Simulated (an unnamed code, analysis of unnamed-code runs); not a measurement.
## monolayer VPO5 with a Pd adatom (on top): binding, spin and levels

Question: how strongly does the Pd adatom (on top) bind to monolayer VPO5, in which spin state, and does it put states into the gap? Model: a cell of 56 host atoms with 1 Pd put in, with vacuum above and below.

Main program and level: unnamed code; plane-wave PAW DFT, PBEsol; supercells relaxed in a periodic cell with vacuum, the primitive cell and the final single points with the Coulomb interaction cut along the normal.

## (1) Set-up

The cell holds 57 atoms: 8 V, 8 P, 40 O and 1 Pd. Its edges and angles: a = 11.880 Å, b = 11.880 Å, c = 43.000 Å, α = 90.0°, β = 90.0°, γ = 90.0°. It derives from VPO5 (VPO5 monolayer (from P4/n)), repeated 2×2×1. Vacuum lies along c. Nearest the centre at fractional (0.500, 0.500, 0.622): Pd57 at 0.00 Å, O47 at 2.36 Å, V44 at 3.92 Å, O21 at 4.72 Å, O55 at 4.72 Å, O12 at 4.72 Å, O38 at 4.72 Å, O52 at 6.03 Å.

Coordinates:

```xyz
57
Lattice="11.8799 0.0000 0.0000 0.0000 11.8799 0.0000 0.0000 0.0000 43.0000" Properties=species:S:1:pos:R:3
V     2.9700    2.9700   20.1631
V     0.0000    0.0000   22.8369
P     5.9400    2.9700   21.5000
P     2.9700    5.9400   21.5000
O     0.0000    0.0000   24.3934
O     2.9700    2.9700   18.6066
O     5.5578    1.7824   22.3990
O     1.1876    2.5878   20.6010
O     4.7524    3.3522   20.6010
O     0.3822    4.1576   22.3990
O     2.5878    4.7524   20.6010
O     4.1576    5.5578   22.3990
O     1.7824    0.3822   22.3990
O     3.3522    1.1876   20.6010
V     2.9700    8.9099   20.1631
V     0.0000    5.9400   22.8369
P     5.9400    8.9099   21.5000
P     2.9700   11.8799   21.5000
O     0.0000    5.9400   24.3934
O     2.9700    8.9099   18.6066
O     5.5578    7.7224   22.3990
O     1.1876    8.5277   20.6010
O     4.7524    9.2921   20.6010
O     0.3822   10.0975   22.3990
O     2.5878   10.6924   20.6010
O     4.1576   11.4977   22.3990
O     1.7824    6.3222   22.3990
O     3.3522    7.1275   20.6010
V     8.9099    2.9700   20.1631
V     5.9400    0.0000   22.8369
P    11.8799    2.9700   21.5000
P     8.9099    5.9400   21.5000
O     5.9400    0.0000   24.3934
O     8.9099    2.9700   18.6066
O    11.4977    1.7824   22.3990
O     7.1275    2.5878   20.6010
O    10.6924    3.3522   20.6010
O     6.3222    4.1576   22.3990
O     8.5277    4.7524   20.6010
O    10.0975    5.5578   22.3990
O     7.7224    0.3822   22.3990
O     9.2921    1.1876   20.6010
V     8.9099    8.9099   20.1631
V     5.9400    5.9400   22.8369
P    11.8799    8.9099   21.5000
P     8.9099   11.8799   21.5000
O     5.9400    5.9400   24.3934
O     8.9099    8.9099   18.6066
O    11.4977    7.7224   22.3990
O     7.1275    8.5277   20.6010
O    10.6924    9.2921   20.6010
O     6.3222   10.0975   22.3990
O     8.5277   10.6924   20.6010
O    10.0975   11.4977   22.3990
O     7.7224    6.3222   22.3990
O     9.2921    7.1275   20.6010
Pd    5.9400    5.9400   26.7565
```

The cell's shortest repeat is 11.9 Å.

## (2) The perfect sheet

One layer is cut from the bulk crystal and relaxed, atoms and in-plane cell, with the Coulomb interaction cut along the normal so that the layer doesn't feel its images.

cell/input.yaml

```yaml
crystal:
  lattice:
    - [6.024994, 0.0, 0.0]
    - [0.0, 6.024994, 0.0]
    - [0.0, 0.0, 29.713001]
  atoms:
    - { symbol: V, position: [0.5, 0.5, 0.4576067] }
    - { symbol: V, position: [0.0, 0.0, 0.5423933] }
    - { symbol: P, position: [1.0, 0.5, 0.5] }
    - { symbol: P, position: [0.5, 1.0, 0.5] }
    - { symbol: O, position: [0.0, 0.0, 0.5961364] }
    - { symbol: O, position: [0.5, 0.5, 0.4038636] }
    - { symbol: O, position: [0.9503595, 0.3003455, 0.5299298] }
    - { symbol: O, position: [0.1996545, 0.4503595, 0.4700702] }
    - { symbol: O, position: [0.8003455, 0.5496405, 0.4700702] }
    - { symbol: O, position: [0.0496405, 0.6996545, 0.5299298] }
    - { symbol: O, position: [0.4503595, 0.8003455, 0.4700702] }
    - { symbol: O, position: [0.6996545, 0.9503595, 0.5299298] }
    - { symbol: O, position: [0.3003455, 0.0496405, 0.5299298] }
    - { symbol: O, position: [0.5496405, 0.1996545, 0.4700702] }
  periodic: [true, true, false]
basis:
  ecutwfc: 420
  xc_grid: 2
hamiltonian:
  xc: pbesol
kpoints:
  mp_grid: { grid: [6, 6, 1] }
scf:
  occupations: { method: fermi_dirac, width: 0.02 }
  max_iter: 100
relax:
  f_tol: 0.005
  max_steps: 60
  cell: {}
output:
  forces: true
checkpoint:
  write: "../cell.run"
  compress: false
  write_wavefunctions: false
  write_every: 100000
```

On the command line:

```
$ dft run input.yaml --threads 4 --pin off --max-ram 10362MiB --backend cpu --events-out ev --progress --plain --runs-dir out
```

Numbers of over 12 decimals in the logs are rounded to 6 here.

What it wrote:

```text
[... repeated set-up lines and file paths are left out, and long positions are rounded to six places ...]
Warning: crystal.periodic: the lattice vector that does not repeat stood 0.000° off the slab's normal, 29.713 Å along it as the deck builds it. [...]
crystal.periodic: the lattice vector that does not repeat stood 0.000° off the slab's normal, 29.713 Å along it as the deck builds it. [...]
Engine: dft, aarch64-unknown-linux-gnu
Pseudopotentials: kind: paw
Pseudopotential: V, paw, valence charge 13, recommended cutoff 420 eV (normal), V.paw
Pseudopotential: P, paw, valence charge 5, recommended cutoff 420 eV (normal), P.paw
Pseudopotential: O, paw, valence charge 6, recommended cutoff 420 eV (normal), O.paw
Functional definition: PBEsol
  exchange = pbesol_x
  correlation = pbesol_c
Crystal: 14 atoms, lattice volume = 1278.723 Å³
Basis set: ecut = 420 eV, 24929 PW (Γ), exchange–correlation on 90×90×480 points (8 copies of the dense FFT grid, shifted against one another)
Bands: 62, of which v1, the nominal top of the filled ones, is band 48 counted from 1 (47 counted from 0)
Symmetry: 8 space group operations
Space group: P4/n (ITA 85), of the structure as read, at distance tolerance 1.1e-4 Å
k-points: 11 of 36
Non-local potential: V, projectors of the file, l = 0: 3, l = 1: 2, l = 2: 3, l = 3: 1
Non-local potential: P, projectors of the file, l = 0: 2, l = 1: 2, l = 2: 2
Non-local potential: O, projectors of the file, l = 0: 2, l = 1: 2, l = 2: 1
PAW form: soft (Blöchl's): semilocal exchange-correlation on the pseudo side does not see the compensation charge
PAW frozen core: V, regenerated for the run's functional, and the local potential with it (the file was generated under x = pbe(κ = 0.804, μ = 0.219515), c = pbe(β = 0.066725))
PAW frozen core: P, regenerated for the run's functional, and the local potential with it (the file was generated under x = pbe(κ = 0.804, μ = 0.219515), c = pbe(β = 0.066725))
PAW frozen core: O, regenerated for the run's functional, and the local potential with it (the file was generated under x = pbe(κ = 0.804, μ = 0.219515), c = pbe(β = 0.066725))
PAW one-centre angular grid: V, 590 points (default); XC on 64 Gauss nodes
PAW one-centre angular grid: P, 110 points (default); XC on 64 Gauss nodes
PAW one-centre angular grid: O, 110 points (default); XC on 64 Gauss nodes
Initial density: superposition of atomic densities (neutral atoms: chi_scale 0, normalization atom), corrected by the library's trained network
Initial wavefunctions: pseudopotential atomic-orbital guess
Functional: x = pbesol(κ = 0.804, μ = 0.123457), c = pbesol(β = 0.046)
[...]
SCF converged after 8 iterations
Free energy (F): -12865.523774 eV
Harris-Foulkes:  -12865.523774 eV  (|F-HF|=5.82e-11)
Internal energy: -12865.523774 eV  (E = F + TS)
E sigma→0 (E₀):  -12865.523774 eV
Fermi energy:    -7.397629 eV
--- Per-component energies (eV) ---
  E_band       = -2058.612571
  E_kinetic    = 2584.478151
  E_local      = -179239.557029  (includes V_loc(G=0)·N_el)
  E_nonlocal   = 445.828925
  E_hartree    = 88147.470153
  E_xc         = -1108.570875
  E_vxc        = -1384.081915  (∫ρ·V_xc dr)
  E_paw        = -4800.825996  (= ΣΔE_a)
  E_vpaw       = -760.246045  (= ΣTr[D̂ρ^β])
  E_aug_tail   = 0.025006  (compensation charges beyond the density's cutoff)
  E_ewald      = 81104.883463
  E_core_change = 0.744429  (= ΣΔE_core)
  E_smearing   = -0.000000  (= −TS)
  E_closure    = -0.000000  (closes the sum)
  Σ components = -12865.523774   (vs F -12865.523774, Δ=0.00e0)
--- Forces (eV/Å), atoms counted from 1 ---
  atom   1  V      0.00000000     0.00000000    -0.00077921
  atom   2  V      0.00000000     0.00000000     0.00077921
  atom   3  P      0.00000000     0.00000000     0.00000000
  atom   4  P      0.00000000     0.00000000     0.00000000
  atom   5  O      0.00000000    -0.00000000     0.00063741
  atom   6  O      0.00000000    -0.00000000    -0.00063741
  atom   7  O      0.00040241     0.00196430    -0.00033129
  atom   8  O     -0.00196430     0.00040241     0.00033129
  atom   9  O      0.00196430    -0.00040241     0.00033129
  atom  10  O     -0.00040241    -0.00196430    -0.00033129
  atom  11  O      0.00040241     0.00196430     0.00033129
  atom  12  O     -0.00196430     0.00040241    -0.00033129
  atom  13  O      0.00196430    -0.00040241    -0.00033129
  atom  14  O     -0.00040241    -0.00196430     0.00033129
  max |Σ_I F_I| component: 1.04e-17 eV/Å
--- 2D stress c σ (N/m, compression-positive) ---
       -0.035286       0.000004       0.000000
       -0.000004      -0.035286       0.000000
        0.000000       0.000000       0.000000
  P = ½ c Tr σ = -0.0353 N/m
--- Relaxed structure (9 steps of the walk, 9 accepted, 2 SCFs on fresh bases) ---
  F+E_penalty+E_count = -12865.52377363 eV   max|allowed force component| = 1.964e-3 eV/Å   (the final SCF, on the basis selected at the relaxed cell)
  cell:  # Å, volume = 1242.8837 Å³
    - [5.939961, 0, 0.0]
    - [0, 5.939961, 0.0]
    - [0.0, 0.0, 35.226004]
  atoms:
    - { symbol: V, position: [0.5, 0.5, 0.383797] }
    - { symbol: V, position: [0, 0, 0.459700] }
    - { symbol: P, position: [1.0, 0.5, 0.421748] }
    - { symbol: P, position: [0.5, 1.0, 0.421748] }
    - { symbol: O, position: [0, 0, 0.503885] }
    - { symbol: O, position: [0.5, 0.5, 0.339611] }
    - { symbol: O, position: [0.935655, 0.300071, 0.447268] }
    - { symbol: O, position: [0.199929, 0.435655, 0.396228] }
    - { symbol: O, position: [0.800071, 0.564345, 0.396228] }
    - { symbol: O, position: [0.064345, 0.699929, 0.447268] }
    - { symbol: O, position: [0.435655, 0.800071, 0.396228] }
    - { symbol: O, position: [0.699929, 0.935655, 0.447268] }
    - { symbol: O, position: [0.300071, 0.064345, 0.447268] }
    - { symbol: O, position: [0.564345, 0.199929, 0.396228] }
```

Run time: 4.6 min. Hardware: 4 threads of Arm Neoverse N1, shared host; peak memory 2.5 GiB.

The in-plane vectors went from 6.025 and 6.025 Å, as in the bulk, to 5.940 and 5.940 Å; the layer is 5.79 Å thick between its outer atoms.

## (3) Does the sheet stay flat and symmetric?

The defect-free supercell is relaxed from atoms displaced by 0.08 Å at random. A buckling or a charge-density wave of the sheet itself would otherwise be counted to the defect.

pristine.relax/input.yaml

```yaml
crystal:
  lattice:
    - [11.879921083, 0.0, 0.0]
    - [0.0, 11.879921083, 0.0]
    - [0.0, 0.0, 18.0]
  atoms:
    - { symbol: V, position: [0.25, 0.25, 0.4257288865] }
    - { symbol: V, position: [0.0, 0.0, 0.5742711135] }
    - { symbol: P, position: [0.5, 0.25, 0.5] }
    - { symbol: P, position: [0.25, 0.5, 0.5] }
[... 46 atom lines left out ...]
    - { symbol: O, position: [0.9000354599, 0.782172581, 0.4500578175] }
    - { symbol: O, position: [0.532172581, 0.8499645401, 0.5499421825] }
    - { symbol: O, position: [0.717827419, 0.9000354599, 0.4500578175] }
    - { symbol: O, position: [0.8499645401, 0.967827419, 0.5499421825] }
    - { symbol: O, position: [0.6500354599, 0.532172581, 0.5499421825] }
    - { symbol: O, position: [0.782172581, 0.5999645401, 0.4500578175] }
basis:
  ecutwfc: 420
  xc_grid: 2
hamiltonian:
  xc: pbesol
kpoints:
  mp_grid: { grid: [1, 1, 1] }
scf:
  occupations: { method: fermi_dirac, width: 0.01 }
  max_iter: 100
output:
  forces: true
relax:
  f_tol: 0.015
  max_steps: 100
  random_displacement: { amplitude: 0.08, seed: 1219 }
```

What it wrote:

```text
[...]
Crystal: 56 atoms, lattice volume = 2540.385 Å³
Basis set: ecut = 420 eV, 49609 PW (Γ), exchange–correlation on 160×160×250 points (8 copies of the dense FFT grid, shifted against one another)
Bands: 248, of which v1, the nominal top of the filled ones, is band 192 counted from 1 (191 counted from 0)
Symmetry: 1 space group operations
k-points: 1
[...]
SCF iter   1: F=—  HF=-51456.203043 eV  |F-HF|=—  |Δ(HF+E_count)|=         —  Δρ=7.32e-3  dr2=1.37e0  ethr=1.77e-3  ⟨swp⟩=7.0  Hψ=1165  notcnv=0  defer=24
[...]
SCF iter  13: F=-51455.939714 eV  HF=-51455.939712 eV  |F-HF|=1.99e-6  |Δ(HF+E_count)|=   1.61e-6  Δρ=6.49e-6  dr2=1.02e-6  ethr=1.46e-9  ⟨swp⟩=2.0  Hψ=761  notcnv=0
SCF 1 converged in 13 iterations: F = -51455.939714 eV  dr2 = 1.02e-6
[...]
- { symbol: O, position: [0.349535, 0.468331, 0.550054] }
[...]
- { symbol: V, position: [0.249798, 0.750407, 0.425777] }
    - { symbol: V, position: [-0.000497, 0.500388, 0.574232] }
    - { symbol: P, position: [0.499818, 0.750333, 0.499820] }
    - { symbol: P, position: [0.249922, 1.000061, 0.500831] }
[...]
- { symbol: V, position: [0.749932, 0.249719, 0.426012] }
    - { symbol: V, position: [0.499995, 0.000101, 0.574727] }
    - { symbol: P, position: [0.999842, 0.249923, 0.500545] }
    - { symbol: P, position: [0.749706, 0.500174, 0.499717] }
[...]
- { symbol: V, position: [0.749789, 0.750087, 0.425645] }
    - { symbol: V, position: [0.499652, 0.500556, 0.574285] }
    - { symbol: P, position: [0.999679, 0.750277, 0.499877] }
    - { symbol: P, position: [0.749814, 0.999912, 0.500348] }
[...]
- { symbol: O, position: [0.717290, 0.899792, 0.450680] }
    - { symbol: O, position: [0.849779, 0.967710, 0.550263] }
    - { symbol: O, position: [0.649449, 0.532811, 0.549261] }
    - { symbol: O, position: [0.782281, 0.599966, 0.449699] }
[key lines of the parts left out:]
SCF converged after 5 iterations
Free energy (F): -51462.045036 eV
Fermi energy:    -4.101085 eV
```

Wall time 2 min (4 threads); peak memory 2.2 GiB.

At the zone centre alone the symmetric supercell lies within 1 meV an atom of the primitive cell's dense mesh.

It returns to the energy of the symmetric cell, so the symmetric sheet is kept as the host.

## (4) Band edges against the vacuum level

With the interaction cut along the normal, the potential far from the sheet is the zero of energy, so band edges and defect states of different cells share one scale, as long as a cell has no dipole along the normal.

host/input.yaml

```yaml
crystal:
  lattice:
    - [5.9399605415, 0.0, 0.0]
    - [0.0, 5.9399605415, 0.0]
    - [0.0, 0.0, 43.0]
  atoms:
    - { symbol: V, position: [0.5, 0.5, 0.4689097664] }
    - { symbol: V, position: [0.0, 0.0, 0.5310902336] }
    - { symbol: P, position: [1.0, 0.5, 0.5] }
    - { symbol: P, position: [0.5, 1.0, 0.5] }
    - { symbol: O, position: [0.0, 0.0, 0.5672872668] }
    - { symbol: O, position: [0.5, 0.5, 0.4327127332] }
    - { symbol: O, position: [0.935654838, 0.3000709198, 0.5209060299] }
    - { symbol: O, position: [0.1999290802, 0.435654838, 0.4790939701] }
    - { symbol: O, position: [0.8000709198, 0.564345162, 0.4790939701] }
    - { symbol: O, position: [0.064345162, 0.6999290802, 0.5209060299] }
    - { symbol: O, position: [0.435654838, 0.8000709198, 0.4790939701] }
    - { symbol: O, position: [0.6999290802, 0.935654838, 0.5209060299] }
    - { symbol: O, position: [0.3000709198, 0.064345162, 0.5209060299] }
    - { symbol: O, position: [0.564345162, 0.1999290802, 0.4790939701] }
  periodic: [true, true, false]
basis:
  ecutwfc: 420
  xc_grid: 2
hamiltonian:
  xc: pbesol
kpoints:
  mp_grid: { grid: [2, 2, 1] }
  band_path: { path: [VBM, CBM], npoints: 1 }
scf:
  occupations: { method: fixed }
  max_iter: 100
output:
  forces: true
  eigenvalues: true
  write_potential: true
  volumetric_format: npy
```

What it wrote:

```text
[...]
Crystal: 14 atoms, lattice volume = 1517.175 Å³
Basis set: ecut = 420 eV, 29527 PW (Γ), exchange–correlation on 80×80×576 points (8 copies of the dense FFT grid, shifted against one another)
Bands: 62, of which v1, the nominal top of the filled ones, is band 48 counted from 1 (47 counted from 0)
Symmetry: 8 space group operations
[...]
k-points: 3 of 4
[...]
SCF iter   1: F=—  HF=-12865.555044 eV  |F-HF|=—  |Δ(HF+E_count)|=         —  Δρ=4.38e-3  dr2=2.30e-1  ethr=1.77e-3  ⟨swp⟩=6.3  Hψ=906  notcnv=0  defer=36
[...]
SCF iter   9: F=-12865.512287 eV  HF=-12865.512287 eV  |F-HF|=2.74e-8  |Δ(HF+E_count)|=   9.42e-7  Δρ=1.50e-6  dr2=2.70e-8  ethr=1.04e-10  ⟨swp⟩=35.7  Hψ=2215  notcnv=0
SCF 1 converged in 9 iterations: F = -12865.512287 eV  dr2 = 2.70e-8
[...]
NSCF: frozen V_eff on 11 k-points
[...]
WARN: The output density's exchange-correlation potential varies sharply where the density is thin. Do not read a vacuum level from v_tot or v_xc, or from such a field of the output density. [...]
SCF converged after 9 iterations
Free energy (F): -12865.512287 eV
[...]
Internal energy: -12865.512287 eV  (E = F + TS)
E sigma→0 (E₀):  -12865.512287 eV
Fermi energy:    -8.613244 eV
[...]
--- Forces (eV/Å), atoms counted from 1 ---
  atom   1  V     -0.00000000     0.00000000    -0.01883386
  atom   2  V     -0.00000000     0.00000000     0.01883386
  atom   3  P     -0.00000000     0.00000000     0.00000000
  atom   4  P      0.00000000     0.00000000    -0.00000000
  atom   5  O     -0.00000000     0.00000000     0.00097111
  atom   6  O     -0.00000000     0.00000000    -0.00097111
  atom   7  O      0.00066858     0.00304438    -0.01110803
  atom   8  O     -0.00304438     0.00066858     0.01110803
  atom   9  O      0.00304438    -0.00066858     0.01110803
  atom  10  O     -0.00066858    -0.00304438    -0.01110803
  atom  11  O      0.00066858     0.00304438     0.01110803
  atom  12  O     -0.00304438     0.00066858    -0.01110803
  atom  13  O      0.00304438    -0.00066858    -0.01110803
  atom  14  O     -0.00066858    -0.00304438     0.01110803
  max |Σ_I F_I| component: 1.73e-18 eV/Å
--- Band table (eV) ---
[...]
[... further k-points left out ...]
  ° read free of the cell's end (the report's vacuum.weakly_bound_levels)
```

It took 81 s on 4 threads; peak memory 2.2 GiB; 5.3 min of CPU time.

The band edges were searched for over the zone, on the density of this mesh. The valence top lies 8.58 eV and the conduction bottom 6.26 eV below the vacuum level: a gap of 2.32 eV.

[end of part 1 of 2]

[Logs are printed without paths, hosts, clocks, repeated set-up lines and the standing remarks that a program may print on its own settings, such as how far it seeks lower states.]

[Hosts, paths, dates, database ids (printed as entryN), source tags and the programs' standing remarks are cut or masked in the printed files.]

[Maps of the electrostatic potential energy from the unnamed code leave out the sawtooth potential of an applied field or a dipole correction, so their vacuum need not be flat.]
